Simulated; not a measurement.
# H-type MoSe2 bilayer (3R stacking) in a perpendicular field, part 2 of 3

Aim: how the H-type MoSe2 bilayer (3R stacking) screens a field along its normal, and what the field does to its bands. A positive field points along +c.

Plane-wave DFT, PBE-D3(BJ), built-in PAW.

So far. Step 2 (Relaxation): The lattice constant a goes from 3.320 to 3.282 Å.

## 3. Single point, field 0, start network

A sawtooth potential applies the field, turning back in the middle of the vacuum. With the dipole correction the typed value is the field outside the slab. The induced dipole is small, so the SCF threshold is tight.

The cell differs from the one that the last finished run ended in (c 51.362 → 27.699 Å).

File input.yaml:

```yaml
crystal:
  lattice:
    - [3.2822153088, 0.0, 0.0]
    - [-1.6411076544, 2.8424818381, 0.0]
    - [0.0, 0.0, 27.6993678258]
  atoms:
    - { symbol: Se, position: [0.3333333333, 0.6666666667, 0.3249171626] }
    - { symbol: Mo, position: [0.0, 0.0, 0.3853884357] }
    - { symbol: Se, position: [0.3333333333, 0.6666666667, 0.4457297449] }
    - { symbol: Se, position: [0.6666666667, 0.3333333333, 0.554252463] }
    - { symbol: Mo, position: [0.3333333333, 0.6666666667, 0.6146605472] }
    - { symbol: Se, position: [0.6666666667, 0.3333333333, 0.6750828374] }
kpoints:
  mp_grid: { grid: [18, 18, 1] }
  band_path:
    path: [[0, 0, 0], [0.5, 0, 0], [0.33333333, 0.33333333, 0], [0, 0, 0]]
    npoints: 16
hamiltonian:
  xc: pbe
  dispersion: d3bj
scf:
  occupations: { method: fermi_dirac, width: 0.02585 }
  convergence: { dr2_threshold: 1.0e-10 }
efield:
  axis: 3
  dipole_correction: true
  ramp_position: 0.97
  ramp_width: 0.06
  amplitude: 0
output:
  dos: { projected: true, e_range: [-6, 5] }
  write_potential: true
  write_density: true
  volumetric_format: npy
  elf: true
```

Command:

```console
> dft run input.yaml --threads 4 --pin off --max-ram 8192MiB --backend cpu --events-out ev --progress --plain --runs-dir out
```

Numbers of over 12 decimals in the logs are rounded to 6 here.

Output:

```text
[...]
Crystal: 6 atoms, lattice volume = 258.425 Å³
Basis set: ecut = 420 eV, 5157 PW (Γ)
Bands: 56, of which v1, the nominal top of the filled ones, is band 46 counted from 1 (45 counted from 0)
Symmetry: 6 space group operations
[...]
k-points: 37 of 324 (time reversal used)
[...]
SCF iter   1: F=—  HF=-31794.830065 eV  |F-HF|=—  |Δ(HF+E_count)|=         —  Δρ=3.81e-3  dr2=1.49e-1  ethr=1.77e-3  p=-0.000 e·Å  D=-3.29e-4 V/Å  ΔV_dip=0.01 eV  dr2_dipole=2.74e-4  V_vac-E_F(+/−)=4.23/4.22 eV  ⟨swp⟩=9.4  Hψ=8421  notcnv=0  defer=5
efield: sawtooth ramp at fractional position 0.9700 (set: `efield.ramp_position`, or a place that a band, a saddle search or an elastic batch's reference lends), width 0.0600; the density the first Hamiltonian is built on has a dipole p = -0.000 e·Å; the dipole correction subtracts the counter field D = -3.29e-4 V/Å, which shifts the + side's vacuum level by +0.01 eV against the − side's; the planar-averaged density in the ramp window peaks in size at 2.3e-5 e/Å³
[...]
SCF iter   2: F=—  HF=-31794.834638 eV  |F-HF|=—  |Δ(HF+E_count)|=   4.57e-3  Δρ=2.78e-3  dr2=1.07e-1  ethr=1.62e-4  p=0.004 e·Å  D=2.47e-3 V/Å  ΔV_dip=-0.07 eV  dr2_dipole=6.25e-5  V_vac-E_F(+/−)=4.54/4.61 eV  ⟨swp⟩=3.0  Hψ=3344  notcnv=0  defer=74
[...]
SCF iter  13: F=-31794.829902 eV  HF=-31794.829902 eV  |F-HF|=1.02e-10  |Δ(HF+E_count)|=  5.46e-11  Δρ=6.94e-8  dr2=1.60e-11  ethr=1.00e-12  p=0.004 e·Å  D=2.58e-3 V/Å  ΔV_dip=-0.07 eV  dr2_dipole=2.80e-13  V_vac-E_F(+/−)=4.44/4.51 eV  ⟨swp⟩=11.1  Hψ=6140  notcnv=0
SCF 1 converged in 13 iterations: F = -31794.829902 eV  dr2 = 1.60e-11
[...]
NSCF: frozen V_eff on 49 k-points
efield: sawtooth ramp at fractional position 0.9700 (kept from the solve that this one continues, or follows in the run), width 0.0600; the density the first Hamiltonian is built on has a dipole p = 0.004 e·Å; the dipole correction subtracts the counter field D = 2.58e-3 V/Å, which shifts the + side's vacuum level by -0.07 eV against the − side's; the planar-averaged density in the ramp window peaks in size at 1.9e-5 e/Å³
WARN: The output density's exchange-correlation potential varies sharply where the density is thin. Do not read a vacuum level from v_tot or v_xc, or from such a field of the output density. On a cell that repeats whose density bears no net charge and no dipole along the vacuum's axis use v_es (v_loc + v_h of the components); under efield.dipole_correction with no amplitude use v_es + v_field, which holds any externa [...]
SCF converged after 13 iterations
Free energy (F): -31794.829902 eV
[...]
Internal energy: -31794.829902 eV  (E = F + TS)
E sigma→0 (E₀):  -31794.829902 eV
Fermi energy:    3.656266 eV
Dipole field:    D = 0.002576 V/Å  (p = 0.003679 e·Å, saw-weighted, corrected)
Work function:   Φ+ = 4.4359 eV   Φ− = 4.5072 eV
Levels:          The Fermi level and band energies are counted from a zero that moves with the ramp; work functions are not
[...]
--- Band table (eV; the first three rows and the last of 37) ---
  k-point 0: bands = [... 42 lower, 1.7621, 1.7621, 2.3221, 3.1250, 5.6800, 5.6800, 5.7898, 5.7898, ... 6 higher]
  k-point 1: bands = [... 42 lower, 1.7433, 1.9117, 2.3274, 3.0773, 5.5635, 5.6485, 5.7230, 5.7573, ... 6 higher]
  k-point 2: bands = [... 42 lower, 1.7281, 2.0353, 2.3189, 2.9057, 5.2879, 5.3147, 5.3754, 5.5398, ... 6 higher]
  k-point 36: bands = [... 42 lower, 0.5871, 0.7385, 2.8041, 2.8826, 4.3623, 4.4221, 5.3050, 5.3068, ... 6 higher]
```

Elapsed: 26 s, on 4 threads of Intel Xeon Platinum 8259CL at 2.50GHz (Skylake/Cascade Lake), shared host; peak memory 1 GiB; 90 s of CPU time.

Numbers from this step:

```
gap on the k-mesh                  : 1.121 eV
dipole along the normal            : 0.003679 e·Å
gap along the path                 : 1.095 eV
smallest direct gap along the path : 1.480 eV
step between the vacuum levels     : -0.07134 eV
ionisation energy, upper face      : 4.967 eV
electron affinity, upper face      : 3.872 eV
ionisation energy, lower face      : 5.038 eV
gap, the smaller of path and mesh  : 1.095 eV
```

Running mean over a fixed 2.7 Å (it still follows the layers) of the planar mean; the ramp of the sawtooth is left out. Table of electron's electrostatic potential energy less the Fermi level by z:

z (Å), electron's electrostatic potential energy less the Fermi level (eV) and a bar from the least value:
```
      3.5        4.5 ##############################
      4.0        4.5 ##############################
      4.5        4.5 ##############################
      5.0        4.5 ##############################
      5.5        4.5 ##############################
      6.0        4.5 ##############################
      6.5        4.3 ##############################
      7.0        3.5 ############################
      7.5        1.8 #########################
      8.0        0.0 #####################
      8.5       -1.9 #################
      9.0       -4.6 ###########
      9.5       -8.1 ####
     10.0       -9.9 #
     10.5      -10.1 
     11.0      -10.1 
     11.5       -9.6 #
     12.0       -7.1 ######
     12.5       -3.7 #############
     13.0       -1.7 #################
     13.5       -0.9 ###################
     14.0       -0.9 ###################
     14.5       -1.3 ##################
     15.0       -2.7 ###############
     15.5       -5.7 #########
     16.0       -9.0 ##
     16.5      -10.1 
     17.0      -10.2 
     17.5      -10.1 
     18.0       -9.2 ##
     18.5       -6.1 ########
     19.0       -2.9 ###############
     19.5       -0.8 ###################
     20.0        1.0 #######################
     20.5        2.8 ###########################
     21.0        4.0 #############################
     21.5        4.3 ##############################
     22.0        4.4 ##############################
     22.5        4.4 ##############################
     23.0        4.4 ##############################
     23.5        4.4 ##############################
     24.0        4.4 ##############################
     24.5        4.4 ##############################
```

The density of states has structure finer than the step of the table below, so its rows give means over 0.25 eV, whole bins alone (the curve runs from -6 to 2.55 eV). Peaks (eV: height): -5.780: 11.8, -3.790: 11.3, -2.610: 11.2, -2.420: 10.2, 1.220: 11.0, 1.360: 13.0, 1.420: 15.4.

The density of states by energy, zero at the Fermi level of the run, which the smearing sets inside the gap; means over each step:

energy (eV), density of states (states/eV a cell) and a bar:
```
    -5.75        7.2 #####################
    -5.50        4.6 ##############
    -5.25        2.8 ########
    -5.00        1.5 #####
    -4.75        6.1 ##################
    -4.50        7.9 #######################
    -4.25        2.8 ########
    -4.00        4.8 ##############
    -3.75        7.2 #####################
    -3.50        5.1 ###############
    -3.25        3.2 #########
    -3.00        4.5 #############
    -2.75        6.8 ####################
    -2.50        8.0 #######################
    -2.25        5.6 ################
    -2.00        5.4 ################
    -1.75        3.8 ###########
    -1.50        6.9 ####################
    -1.25        5.0 ###############
    -1.00        2.6 ########
    -0.75        0.6 ##
    -0.50        0.2 
    -0.25        0.0 
     0.00        0.0 
     0.25        0.0 
     0.50        0.4 #
     0.75        3.4 ##########
     1.00        5.5 ################
     1.25        7.0 #####################
     1.50       10.2 ##############################
     1.75        7.7 #######################
     2.00        5.9 #################
     2.25        4.4 #############
```

Projected DOS per atom over height of the atomic layer and energy from the Fermi level. Layers: Se Mo Se Se Mo Se from below.

Ten even steps from '_' (0.00 states/eV) to '@' (3.08 states/eV), each cell a mean:
```
..--....::..
::++::::==::
::@@::::@@::
::##....%%::
__--__..==__
____________
____________
____________
__..________
..==....--__
::++::..**::
::::::::::::
------------
------------
..::..::::::
::--::::--::
------------
::::::::::::
----====--==
..__________
--::::....::
------==----
```
Columns: height of the atomic layer (Å) from 9 to 18.7 (not evenly spaced); rows upwards: energy from the Fermi level (eV) from -5.96 to 2.5.

Electronic bands along the path, in eV, zero at the Fermi level of the run, which the smearing sets inside the gap:

| point | band 43 | band 44 | band 45 | band 46 | band 47 | band 48 | band 49 | band 50 |
| --- | --- | --- | --- | --- | --- | --- | --- | --- |
| Γ | -1.89 | -1.89 | -1.33 | -0.53 | 2.02 | 2.02 | 2.13 | 2.13 |
| halfway | -2.13 | -1.99 | -1.70 | -1.57 | 0.84 | 1.24 | 1.37 | 1.55 |
| M | -1.62 | -1.53 | -1.50 | -1.35 | 1.12 | 1.19 | 1.47 | 1.61 |
| halfway | -2.85 | -2.68 | -1.11 | -1.01 | 1.04 | 1.11 | 1.73 | 1.89 |
| K | -3.07 | -2.92 | -0.85 | -0.77 | 0.71 | 0.77 | 1.65 | 1.65 |
| halfway | -1.96 | -1.77 | -1.57 | -1.52 | 0.59 | 0.98 | 1.36 | 1.39 |
| Γ | -1.89 | -1.89 | -1.33 | -0.53 | 2.02 | 2.02 | 2.13 | 2.13 |

Electrostatic potential energy in the ca plane at fractional y = 0.667, with atoms of Se and Mo within 0.2 Å of it. With pseudopotentials it is smooth inside the atoms' cores, unlike the true potential.

Ten even steps from '0' (-40 eV) to '9' (8 eV), each cell a mean:
```
99999999999999999999988756789999999876788888
99999999999999999999998655789999999876688999
99999999999999999998888767888889999987788778
99999999999999999875568888875568999998886324
99999999999999999755656888855656899999872000
99999999999999999657755899746765899999860000
99999999999999999756755898746765899999861000
99999999999999999855557888864556999999874101
99999999999999999987778877887778999988887656
```
Columns run along c (16.0 Å, from fractional 0.07 to 0.64 of the cell; values clipped at the 3rd and 97th percentile), rows up along a (3.3 Å). Atoms in or near the plane, at fractional coordinates: Se at (0.32, 0.33), Se at (0.45, 0.33), Mo at (0.61, 0.33).

ELF in the ca plane at fractional y = 0.667, with atoms of Se and Mo within 0.2 Å of it. It is the smooth field of the valence electrons, not physical close to the nuclei.

Ten even steps from '0' (0.00) to '9' (0.89), each cell a mean:
```
00000000000000000123432233124431003787764323
00000000000000000012221233112211004788765333
00000000000000012456653222246654102677763222
00000000000000247888886322478888511345533454
00000000000002479997577423676589830123325777
00000000000012589984257523673269940011237657
00000000000002589995367523674379940012226767
00000000000001368998787422588789720134424676
00000000000000125777775222367776301467652232
```
Columns run along c (16.0 Å, from fractional 0.07 to 0.64 of the cell), rows up along a (3.3 Å). Atoms in or near the plane, at fractional coordinates: Se at (0.32, 0.33), Se at (0.45, 0.33), Mo at (0.61, 0.33).

Valence density in the ca plane at fractional y = 0.667, with atoms of Se and Mo within 0.2 Å of it. It is the smooth field of the valence electrons, not physical close to the nuclei.

Ten steps, logarithmic in the rise over the least value, from '0' (0 e/Å³) to '9' (30 e/Å³), each cell a mean:
```
00000000000000000000111222111100000112211111
00000000000000000000111222111000000112211111
00000000000000000011111121111110000111111111
00000000000000000123322111123321000011112343
00000000000000000246742111236752100000124565
00000000000000001259962111248973100000125666
00000000000000000258862111237973100000124666
00000000000000000124532111124532100001113454
00000000000000000012221111112211000011111222
```
Columns run along c (16.0 Å, from fractional 0.07 to 0.64 of the cell), rows up along a (3.3 Å). Atoms in or near the plane, at fractional coordinates: Se at (0.32, 0.33), Se at (0.45, 0.33), Mo at (0.61, 0.33).

The gap is 1.10 eV, with the valence edge 4.97 eV and the conduction edge 3.87 eV under the upper vacuum level.

## 4. Single point, field 0.05 V/Å

Edit input.yaml of step 3 so:

```diff
@@ -28,5 +28,4 @@
   ramp_width: 0.06
-  amplitude: 0
+  amplitude: 0.05
 output:
-  dos: { projected: true, e_range: [-6, 5] }
   write_potential: true
@@ -34,2 +33 @@
   volumetric_format: npy
-  elf: true
```

Output:

```text
[...]
Crystal: 6 atoms, lattice volume = 258.425 Å³
Basis set: ecut = 420 eV, 5157 PW (Γ)
Bands: 56, of which v1, the nominal top of the filled ones, is band 46 counted from 1 (45 counted from 0)
Symmetry: 6 space group operations
[...]
k-points: 37 of 324 (time reversal used)
[...]
k-point 0: bands = [... 42 lower, 1.7459, 1.7459, 2.3227, 3.1240, 5.6853, 5.6853, 5.7879, 5.7879, ... 6 higher]
  k-point 1: bands = [... 42 lower, 1.7466, 1.9082, 2.3278, 3.0763, 5.5716, 5.6442, 5.7264, 5.7625, ... 6 higher]
  k-point 2: bands = [... 42 lower, 1.7300, 2.0342, 2.3190, 2.9044, 5.2945, 5.3279, 5.3588, 5.5362, ... 6 higher]
  k-point 36: bands = [... 42 lower, 0.6050, 0.7233, 2.8218, 2.8648, 4.3799, 4.4044, 5.2928, 5.3246, ... 6 higher]
[key lines of the parts left out:]
SCF converged after 16 iterations
Free energy (F): -31794.830810 eV
Fermi energy:    3.657241 eV
Dipole field:    D = 0.022871 V/Å  (p = 0.032664 e·Å, saw-weighted, corrected)
```

Wall time 23 s (4 threads); peak memory 1 GiB.

The dipole is 0.0327 e·Å, 0.0290 e·Å from its value without field, and the gap 1.099 eV.

## 5. Atoms held, field -0.05 V/Å

Edit input.yaml of step 4 so:

```diff
@@ -28,3 +28,3 @@
   ramp_width: 0.06
-  amplitude: 0.05
+  amplitude: -0.05
 output:
```

Output:

```text
[...]
Crystal: 6 atoms, lattice volume = 258.425 Å³
Basis set: ecut = 420 eV, 5157 PW (Γ)
Bands: 56, of which v1, the nominal top of the filled ones, is band 46 counted from 1 (45 counted from 0)
Symmetry: 6 space group operations
[...]
k-points: 37 of 324 (time reversal used)
[...]
k-point 0: bands = [... 42 lower, 1.7793, 1.7793, 2.3215, 3.1264, 5.6706, 5.6706, 5.7934, 5.7934, ... 6 higher]
  k-point 1: bands = [... 42 lower, 1.7377, 1.9165, 2.3274, 3.0787, 5.5508, 5.6540, 5.7167, 5.7503, ... 6 higher]
  k-point 2: bands = [... 42 lower, 1.7248, 2.0357, 2.3200, 2.9074, 5.2729, 5.3046, 5.3948, 5.5451, ... 6 higher]
  k-point 36: bands = [... 42 lower, 0.5691, 0.7537, 2.7862, 2.9001, 4.3444, 4.4396, 5.2888, 5.3164, ... 6 higher]
[key lines of the parts left out:]
SCF converged after 16 iterations
Free energy (F): -31794.830443 eV
Fermi energy:    3.654723 eV
Dipole field:    D = -0.017720 V/Å  (p = -0.025307 e·Å, saw-weighted, corrected)
```

Run time: 24 s. Hardware: 4 threads; peak memory 0.99 GiB; 92 s of CPU time.

The dipole is -0.0253 e·Å, -0.0290 e·Å from its value without field, and the gap 1.089 eV.

## 6. Atoms held, field 0.1 V/Å

Edit input.yaml of step 5 so:

```diff
@@ -26,5 +26,5 @@
   dipole_correction: true
-  ramp_position: 0.97
-  ramp_width: 0.06
-  amplitude: -0.05
+  ramp_position: 0.9603
+  ramp_width: 0.0794
+  amplitude: 0.1
 output:
```

Output:

```text
[...]
Crystal: 6 atoms, lattice volume = 258.425 Å³
Basis set: ecut = 420 eV, 5157 PW (Γ)
Bands: 56, of which v1, the nominal top of the filled ones, is band 46 counted from 1 (45 counted from 0)
Symmetry: 6 space group operations
[...]
k-points: 37 of 324 (time reversal used)
[...]
k-point 0: bands = [... 42 lower, 1.7384, 1.7384, 2.3233, 3.1234, 5.6855, 5.6855, 5.7893, 5.7893, ... 6 higher]
  k-point 1: bands = [... 42 lower, 1.7474, 1.9063, 2.3285, 3.0756, 5.5723, 5.6447, 5.7267, 5.7611, ... 6 higher]
  k-point 2: bands = [... 42 lower, 1.7305, 2.0323, 2.3202, 2.9035, 5.2923, 5.3325, 5.3569, 5.5344, ... 6 higher]
  k-point 36: bands = [... 42 lower, 0.6228, 0.7082, 2.8393, 2.8469, 4.3865, 4.3974, 5.2801, 5.3422, ... 6 higher]
[key lines of the parts left out:]
SCF converged after 17 iterations
Free energy (F): -31794.833168 eV
Fermi energy:    3.657628 eV
Dipole field:    D = 0.043168 V/Å  (p = 0.061650 e·Å, saw-weighted, corrected)
```

It took 24 s on 4 threads; peak memory 1 GiB; 92 s of CPU time.

The dipole is 0.0617 e·Å, 0.0580 e·Å from its value without field, and the gap 1.101 eV.

## 7. Single point, field -0.1 V/Å

Edit input.yaml of step 6 so:

```diff
@@ -28,3 +28,3 @@
   ramp_width: 0.0794
-  amplitude: 0.1
+  amplitude: -0.1
 output:
```

Output:

```text
[...]
Crystal: 6 atoms, lattice volume = 258.425 Å³
Basis set: ecut = 420 eV, 5157 PW (Γ)
Bands: 56, of which v1, the nominal top of the filled ones, is band 46 counted from 1 (45 counted from 0)
Symmetry: 6 space group operations
[...]
k-points: 37 of 324 (time reversal used)
[...]
k-point 0: bands = [... 42 lower, 1.7966, 1.7966, 2.3207, 3.1280, 5.6583, 5.6583, 5.7969, 5.7969, ... 6 higher]
  k-point 1: bands = [... 42 lower, 1.7302, 1.9224, 2.3277, 3.0805, 5.5355, 5.6567, 5.7078, 5.7459, ... 6 higher]
  k-point 2: bands = [... 42 lower, 1.7202, 2.0352, 2.3223, 2.9096, 5.2534, 5.2958, 5.4150, 5.5518, ... 6 higher]
  k-point 36: bands = [... 42 lower, 0.5510, 0.7690, 2.7681, 2.9175, 4.3264, 4.4569, 5.2707, 5.3271, ... 6 higher]
[key lines of the parts left out:]
SCF converged after 17 iterations
Free energy (F): -31794.832433 eV
Fermi energy:    3.652637 eV
Dipole field:    D = -0.038013 V/Å  (p = -0.054289 e·Å, saw-weighted, corrected)
```

It took 25 s on 4 threads; peak memory 0.99 GiB; 95 s of CPU time.

The dipole is -0.0543 e·Å, -0.0580 e·Å from its value without field, and the gap 1.082 eV.

## 8. Single point, field 0.2 V/Å

Edit input.yaml of step 7 so:

```diff
@@ -28,3 +28,3 @@
   ramp_width: 0.0794
-  amplitude: -0.1
+  amplitude: 0.2
 output:
```

Output:

```text
[...]
Crystal: 6 atoms, lattice volume = 258.425 Å³
Basis set: ecut = 420 eV, 5157 PW (Γ)
Bands: 56, of which v1, the nominal top of the filled ones, is band 46 counted from 1 (45 counted from 0)
Symmetry: 6 space group operations
[...]
k-points: 37 of 324 (time reversal used)
[...]
k-point 0: bands = [... 42 lower, 1.7661, 1.7661, 2.3241, 3.1232, 5.6715, 5.6715, 5.8013, 5.8013, ... 6 higher]
  k-point 1: bands = [... 42 lower, 1.7412, 1.9077, 2.3310, 3.0753, 5.5531, 5.6599, 5.7180, 5.7402, ... 6 higher]
  k-point 2: bands = [... 42 lower, 1.7271, 2.0267, 2.3259, 2.9030, 5.2651, 5.3166, 5.3925, 5.5365, ... 6 higher]
  k-point 36: bands = [... 42 lower, 0.6578, 0.6784, 2.8105, 2.8737, 4.3502, 4.4316, 5.2529, 5.3768, ... 6 higher]
[key lines of the parts left out:]
SCF converged after 16 iterations
Free energy (F): -31794.842233 eV
Fermi energy:    3.656562 eV
Dipole field:    D = 0.083773 V/Å  (p = 0.119640 e·Å, saw-weighted, corrected)
```

The job ended after 24 s (4 threads; peak memory 1 GiB; 93 s of CPU time).

The dipole is 0.120 e·Å, 0.116 e·Å from its value without field, and the gap 1.099 eV.

(Continued in part 3 of 3.)

[Logs are printed without paths, hosts, clocks, repeated set-up lines and the standing remarks that a program may print on its own settings, such as how far it seeks lower states.]

[Hosts, paths, dates, database ids (printed as entryN), source tags and the programs' standing remarks are cut or masked in the printed files.]

[Maps of the electrostatic potential energy from the program leave out the sawtooth potential of an applied field or a dipole correction, so their vacuum need not be flat; planar profiles and work functions include it.]
